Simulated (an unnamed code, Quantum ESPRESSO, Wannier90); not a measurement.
# Ballistic channels from Wannier functions: zigzag K chain, bond 4.10 Å, width 0.8 Å, part 3 of 5

Aim: a Wannier model and the conductance steps that follow from it, for this wire: zigzag K chain, bond 4.10 Å, width 0.8 Å.

Quantum ESPRESSO 7.5 and Wannier90 3.1.0; plane-wave DFT, PBE, PseudoDojo norm-conserving pseudopotentials; cross-check by the unnamed code with PAW datasets.

So far. Step 2 (Self-consistent run): The run needed 8 iterations to bring the estimated error under 1e-07 Ry; the largest force on any atom, held or free, is 0.04 eV/Å.

## (6) Wannier functions and transport

Level of this step: maximally localised Wannier functions and ballistic conductance; plane-wave DFT, PBE, PseudoDojo norm-conserving pseudopotentials (Wannier90).

After disentangling and localising, transport_mode = bulk builds principal layers from hoppings within dist_cutoff and counts open channels.

Contents of wan.win:

```
num_wann = 2
num_bands = 17
num_iter = 200
num_print_cycles = 20
conv_tol = 1e-8
conv_window = 5
guiding_centres = true
dis_num_iter = 1500
dis_conv_tol = 1e-8
dis_win_min = -12.4939
dis_win_max = 7.5061
dis_froz_max = 0.0061
search_shells = 120
fermi_energy = -1.4939

transport = true
transport_mode = bulk
one_dim_axis = z
dist_cutoff = 24.03
dist_cutoff_mode = one_dim
tran_win_min = -4.0
tran_win_max = 2.0
tran_energy_step = 0.02

bands_plot = true
bands_num_points = 96
begin kpoint_path
G 0.0 0.0 0.0 Z 0.0 0.0 0.5
end kpoint_path

begin projections
K:s
end projections

begin unit_cell_cart
ang
  9.0000000000 0.0000000000 0.0000000000
  0.0000000000 8.0000000000 0.0000000000
  0.0000000000 0.0000000000 8.0423877052
end unit_cell_cart

begin atoms_frac
  K  -0.0444444444 0.0000000000 0.0000000000
  K  0.0444444444 0.0000000000 0.5000000000
end atoms_frac

mp_grid = 1 1 6
begin kpoints
  0.0 0.0 0.0000000000
  0.0 0.0 0.1666666667
  0.0 0.0 0.3333333333
  0.0 0.0 0.5000000000
  0.0 0.0 0.6666666667
  0.0 0.0 0.8333333333
end kpoints
```

Started as:

```
OMP_NUM_THREADS=1 wannier90.x wan > wan.run.log
```

Log:

```text
[banner, memory and clock lines left out]
+---------------------------------------------------+
             |                                                   |
             |                   WANNIER90                       |
             |                                                   |
             +---------------------------------------------------+
             |                                                   |
             |        Welcome to the Maximally-Localized         |
             |        Generalized Wannier Functions code         |
             |                             |
             |                                                   |
             |                                                   |
             |  Wannier90 Developer Group:                       |
             |    Giovanni Pizzi    (EPFL)                       |
             |    Valerio Vitale    (Cambridge)                  |
             |    David Vanderbilt  (Rutgers University)         |
             |    Nicola Marzari    (EPFL)                       |
             |    Ivo Souza         (Universidad del Pais Vasco) |
             |    Arash A. Mostofi  (Imperial College London)    |
             |    Jonathan R. Yates (University of Oxford)       |
             |                                                   |
             |  For the full list of Wannier90 3.x authors,      |
             |  please check the code documentation and the      |
             |  README on the GitHub page of the code            |
             |                                                   |
             |                                                   |
             |                                                   |
             |  [ref] "Wannier90 as a community code:            |
             |        new features and applications",            |
             |        165902 (2020).                             |
             |            |
             |                                                   |
             |  in any publications arising from the use of      |
             |                                                   |
             |  [ref] "Maximally Localized Generalised Wannier   |
             |         Functions for Composite Energy Bands"     |
             |         N. Marzari and D. Vanderbilt              |
             |         Phys. Rev. B 56 12847 (1997)              |
             |                                                   |
             |  [ref] "Maximally Localized Wannier Functions     |
             |         for Entangled Energy Bands"               |
             |         I. Souza, N. Marzari and D. Vanderbilt    |
             |         Phys. Rev. B 65 035109 (2001)             |
             |                                                   |
             |                                                   |
             | Copyright (c) 1996-2020                           |
             |        The Wannier90 Developer Group and          |
             |        individual contributors                    |
             |                                                   |
             |      Release: 3.1.0        5th March    2020      |
             |                                                   |
             | This program is free software; you can            |
             | redistribute it and/or modify it under the terms  |
             | of the GNU General Public License as published by |
             | the Free Software Foundation; either version 2 of |
             | the License, or (at your option) any later version|
             |                                                   |
             | This program is distributed in the hope that it   |
             | will be useful, but WITHOUT ANY WARRANTY; without |
             | even the implied warranty of MERCHANTABILITY or   |
             | FITNESS FOR A PARTICULAR PURPOSE. See the GNU     |
             | General Public License for more details.          |
             |                                                   |
             | You should have received a copy of the GNU General|
             | Public License along with this program; if not,   |
             | write to the Free Software Foundation, Inc.,      |
             | 675 Mass Ave, Cambridge, MA 02139, USA.           |
             |                                                   |
             +---------------------------------------------------+
[date or host left out]
             +---------------------------------------------------+

 ******************************************************************************
 * -> Using CODATA 2006 constant values                                       *
 *    (                      *
 * -> Using Bohr value from CODATA                                            *
 ******************************************************************************

 Running in serial (with parallel executable)

                                    ------
                                    SYSTEM
                                    ------

                              Lattice Vectors (Ang)
                    a_1     9.000000   0.000000   0.000000
                    a_2     0.000000   8.000000   0.000000
                    a_3     0.000000   0.000000   8.042388

                   Unit Cell Volume:     579.05191  (Ang^3)

                        Reciprocal-Space Vectors (Ang^-1)
                    b_1     0.698132   0.000000   0.000000
                    b_2     0.000000   0.785398   0.000000
                    b_3     0.000000   0.000000   0.781259

 *----------------------------------------------------------------------------*
 |   Site       Fractional Coordinate          Cartesian Coordinate (Ang)     |
 +----------------------------------------------------------------------------+
 | K    1  -0.04444   0.00000   0.00000   |   -0.40000   0.00000   0.00000    |
 | K    2   0.04444   0.00000   0.50000   |    0.40000   0.00000   4.02119    |
 *----------------------------------------------------------------------------*
                                ------------
                                K-POINT GRID
                                ------------

             Grid size =  1 x  1 x  6      Total points =    6

 *---------------------------------- MAIN ------------------------------------*
 |  Number of Wannier Functions               :                 2             |
 |  Number of Objective Wannier Functions     :                 2             |
 |  Number of input Bloch states              :                17             |
[...]
Number of target bands to extract:    2

                   Unitarised projection of Wannier functions
   A_mn = <psi_m|g_n> --> S = A.A^+ --> U = S^-1/2.A
   In dis_project... done
   Using an inner window (linner = T)
   In dis_proj_froz... done

                   Extraction of optimally-connected subspace
 +---------------------------------------------------------------------+<-- DIS
  |  Iter     Omega_I(i-1)      Omega_I(i)      Delta (frac.)   |<-- DIS
 +---------------------------------------------------------------------+<-- DIS
        1      16.04472875      13.76673187       1.655E-01    <-- DIS
        2      13.85102745      13.76673187       6.123E-03    <-- DIS
        3      13.80887966      13.76673187       3.062E-03    <-- DIS
        4      13.78780577      13.76673187       1.531E-03    <-- DIS
        5      13.77726882      13.76673187       7.654E-04    <-- DIS
        6      13.77200034      13.76673187       3.827E-04    <-- DIS
        7      13.76936611      13.76673187       1.913E-04    <-- DIS
        8      13.76804899      13.76673187       9.567E-05    <-- DIS
        9      13.76739043      13.76673187       4.784E-05    <-- DIS
       10      13.76706115      13.76673187       2.392E-05    <-- DIS
       11      13.76689651      13.76673187       1.196E-05    <-- DIS
       12      13.76681419      13.76673187       5.980E-06    <-- DIS
       13      13.76677303      13.76673187       2.990E-06    <-- DIS
       14      13.76675245      13.76673187       1.495E-06    <-- DIS
       15      13.76674216      13.76673187       7.475E-07    <-- DIS
       16      13.76673702      13.76673187       3.737E-07    <-- DIS
       17      13.76673444      13.76673187       1.869E-07    <-- DIS
       18      13.76673316      13.76673187       9.343E-08    <-- DIS
       19      13.76673251      13.76673187       4.672E-08    <-- DIS
       20      13.76673219      13.76673187       2.336E-08    <-- DIS
       21      13.76673203      13.76673187       1.168E-08    <-- DIS
       22      13.76673195      13.76673187       5.839E-09    <-- DIS
       23      13.76673191      13.76673187       2.920E-09    <-- DIS
       24      13.76673189      13.76673187       1.460E-09    <-- DIS

             <<<      Delta < 1.000E-08  over  3 iterations     >>>
             <<< Disentanglement convergence criteria satisfied >>>

        Final Omega_I    13.76673187 (Ang^2)

 +----------------------------------------------------------------------------+

 Writing checkpoint file wan.chk... done

 *------------------------------- WANNIERISE ---------------------------------*
 +--------------------------------------------------------------------+<-- CONV
  | Iter  Delta Spread     RMS Gradient      Spread (Ang^2)  |<-- CONV
 +--------------------------------------------------------------------+<-- CONV

 Initial State
  WF centre and spread    1  ( -0.127171, -0.000000, -1.675201 )    20.61363945
  WF centre and spread    2  (  0.127171,  0.000000,  2.345992 )    20.61363898
  Sum of centres and spreads (  0.000000, -0.000000,  0.670791 )    41.22727843

      0     0.412E+02     0.0000000000       41.2272784311       0.00  <-- CONV
        O_D=     11.7277691 O_OD=     15.7327774 O_TOT=     41.2272784 <-- SPRD
 Cycle:      1
  WF centre and spread    1  ( -0.125083, -0.000000, -1.735613 )    15.10607216
  WF centre and spread    2  (  0.125083,  0.000000,  2.285581 )    15.10607210
  Sum of centres and spreads (  0.000000, -0.000000,  0.549968 )    30.21214426

      1    -0.110E+02    28.8281999027       30.2121442565       0.00  <-- CONV
        O_D=      3.4093296 O_OD=     13.0360828 O_TOT=     30.2121443 <-- SPRD
 Delta: O_D= -0.8318440E+01 O_OD= -0.2696695E+01 O_TOT= -0.1101513E+02 <-- DLTA
 Cycle:     20
  WF centre and spread    1  (  0.000001,  0.000000, -2.010598 )     7.13549518
  WF centre and spread    2  ( -0.000001, -0.000000,  2.010596 )     7.13549515
  Sum of centres and spreads (  0.000000, -0.000000, -0.000003 )    14.27099033

     20    -0.591E-09     0.0001480295       14.2709903258       0.00  <-- CONV
        O_D=      0.0000000 O_OD=      0.5042585 O_TOT=     14.2709903 <-- SPRD
 Delta: O_D= -0.1249384E-10 O_OD= -0.5786507E-09 O_TOT= -0.5911431E-09 <-- DLTA

             <<<     Delta < 1.000E-08  over  5 iterations     >>>
             <<< Wannierisation convergence criteria satisfied >>>

 Final State
  WF centre and spread    1  (  0.000000,  0.000000, -2.010597 )     7.13549518
  WF centre and spread    2  ( -0.000000, -0.000000,  2.010597 )     7.13549515
  Sum of centres and spreads (  0.000000, -0.000000,  0.000000 )    14.27099033

         Spreads (Ang^2)       Omega I      =    13.766731871
        ================       Omega D      =     0.000000000
                               Omega OD     =     0.504258454
    Final Spread (Ang^2)       Omega Total  =    14.270990325

 Writing checkpoint file wan.chk... done

 *---------------------------------------------------------------------------*
 |                               PLOTTING                                    |
 *---------------------------------------------------------------------------*

 Translated centres
    translation centre in fractional coordinate:  0.000000  0.000000  0.250000
  WF centre     1  (  0.000000,  0.000000, -2.010597 )
  WF centre     2  ( -0.000000, -0.000000,  2.010597 )

 Calculating interpolated band-structure

 *---------------------------------------------------------------------------*
 |                              TRANSPORT                                    |
 *---------------------------------------------------------------------------*

 Calculation of Quantum Conductance and DoS: bulk mode

 Maximum imaginary part of the real-space Hamiltonian:     0.000000

     Maximum real part of the real-space Hamiltonian at each lattice point
            Lattice point R           Max |H_ij(R)|
                  -4                     0.000000
                  -3                     0.022479
                  -2                     0.050161
                  -1                     0.506296
                   0                     1.320008
                   1                     0.506296
                   2                     0.050161
                   3                     0.022479
                   4                     0.000000

 Number of unit cells inside the principal layer:     3
 Number of Wannier Functions inside the principal layer:     6

 Calculating quantum conductance and density of states... done

 All done: wannier90 exiting
[key lines of the parts left out:]
|  Fermi energy (eV)                         :            -1.494             |
```

Numbers from this step:

```
lead channels at the Fermi level, one spin                                        : 1.0000
total spread                                                                      : 14.27 Å²
gauge-invariant spread                                                            : 13.77 Å²
largest misfit to plane-wave levels between mesh points, inside the frozen window : 0.06713 eV
```

Per spin. Table of quantum conductance of the perfect wire, open channels by energy, zero at the Fermi level:

| energy (eV) | quantum conductance of the perfect wire, open channels |
| --- | --- |
| -0.7600 | 3.7e-7 |
| -0.5000 | 1 |
| -0.2600 | 1 |
| 0.0000 | 1 |
| 0.2400 | 1 |
| 0.5000 | 1 |
| 0.7400 | 1 |
| 1.0000 | 1 |
| 1.2400 | 1 |
| 1.5000 | 1 |
| 1.7400 | 2.6e-7 |

Wannier functions:

| no. | x (Å) | y (Å) | z (Å) | spread (Å²) |
| --- | --- | --- | --- | --- |
| 1 | 0 | 0 | -2.011 | 7.136 |
| 2 | 0 | 0 | 2.011 | 7.136 |

The electronic bands at the labelled points (eV, zero at the Fermi level; # counts the bands kept):

| point | #1 | #2 |
| --- | --- | --- |
| Γ | -0.68 | 1.64 |
| halfway | -0.50 | 0.73 |
| Z | -0.01 | -0.01 |

The electronic bands as a text plot (rows in eV):

```
    1.6 |*******
    1.5 |       ***
    1.4 |          ***
    1.3 |             *
    1.2 |              ***
    1.1 |                 **
    1.0 |                   **
    0.9 |                     ***
    0.8 |                        ***
    0.7 |                           ***
    0.6 |                              ****
    0.5 |                                  ****
    0.4 |                                      ***
    0.3 |                                         ****
    0.2 |                                             ****
    0.1 |                                                 ***
    0.0 |                                                    ****
   -0.1 |                                                    ****
   -0.1 |                                                ****
   -0.2 |                                           *****
   -0.3 |                                    *******
   -0.4 |                             *******
   -0.5 |                     ********
   -0.6 |*********************
         Γ                                                      Z
```

Bands and channels are those of the Wannier model: bands that were not projected, and all outside the frozen window, are missing or only approximate.

## (7) Neighbour list from wannier90 -pp, with dis_win_max − E_F = 4.0

How much does a setting matter? One run is repeated with a change.

wan_w.win is the input of step 6 with these lines changed:

```diff
@@ -10,3 +10,3 @@
 dis_win_min = -12.4939
-dis_win_max = 7.5061
+dis_win_max = 2.5061
 dis_froz_max = 0.0061
```

Started as:

```
OMP_NUM_THREADS=1 wannier90.x -pp wan_w > wan_w.pp.log
```

## (8) Overlaps and projections

The follow-up step for that run.

Contents of wan_w.p2w.in:

```
&inputpp
  prefix = 'nscf'
  outdir = './out'
  seedname = 'wan_w'
  write_mmn = .true.
  write_amn = .true.
  write_unk = .false.
/
```

Started as:

```
OMP_NUM_THREADS=1 mpirun -n 4 pw2wannier90.x -in wan_w.p2w.in > wan_w.p2w.out
```

(Continued in part 4 of 5.)

[Logs are printed without paths, hosts, clocks, repeated set-up lines and the standing remarks that a program may print on its own settings, such as how far it seeks lower states.]

[Hosts, paths, dates, database ids (printed as entryN), source tags and the programs' standing remarks are cut or masked in the printed files.]

[Maps of the electrostatic potential energy from the unnamed code leave out the sawtooth potential of an applied field or a dipole correction, so their vacuum need not be flat; planar profiles and work functions include it.]
